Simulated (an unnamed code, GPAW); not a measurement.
# Polarising 1T-HfS2 under arsenene, AB with a field along the normal

The dipole of the cell at several fields, atoms fixed. What does the strongest field give, and what length does the slope stand for?

**Method.** GPAW 26.7.0, plane waves (400 eV), PAW setups, PBE, 9×9 mesh, a dipole layer in the vacuum; geometry relaxed without an applied field with the unnamed code. The cell's area is 11.21 Å², and e/ε0 = 180.95 V Å.

What came out, but for one run:

```
field (V/Å)  dipole (e Å)
       −0.2       −0.1126
       −0.1       −0.0561
      −0.05       −0.0277
       0.05        0.0295
        0.1        0.0582
        0.2        0.1160
        0.3             ?
```

Q: What is the dipole at 0.3 V/Å?

**Working.** A line through the 6 points has the slope α = 0.572 e Å per V/Å and the intercept p₀ = 0.0012 e Å (r.m.s. residual 3.5e−04). At 0.3 V/Å it gives p = 0.0012 + 0.572 × 0.3 = 0.1727 e Å; the run gives 0.1738 e Å, so the response stays linear to 0.7 % of the induced part. Dividing by ε0 and the area: α/(ε0 A) = 0.572 × 180.95 / 11.21 = 9.23 Å, against 7.37 Å between the outer nuclei.

**Limits.** This is the electronic response alone; ions that move would add to it in polar layers. No run was spin-polarised, so magnetic states weren't tested. Spin-orbit coupling is left out, which matters for the heavier atoms here.

Measured cost of this study's runs, whether or not they are used above (HfAs2S2, 5 atoms), on shared hosts:

| program | run | level | k-mesh | cutoff | hardware | runs | wall time |
| --- | --- | --- | --- | --- | --- | --- | --- |
| unnamed code | cell relaxation | PBE+D3(BJ) | 9×9×1 | 420 eV | 4 threads of Intel Xeon Platinum 8488C (Sapphire Rapids) | 1 | 34 s |

[Logs are printed without paths, hosts, clocks, repeated set-up lines and the standing remarks that a program may print on its own settings, such as how far it seeks lower states.]
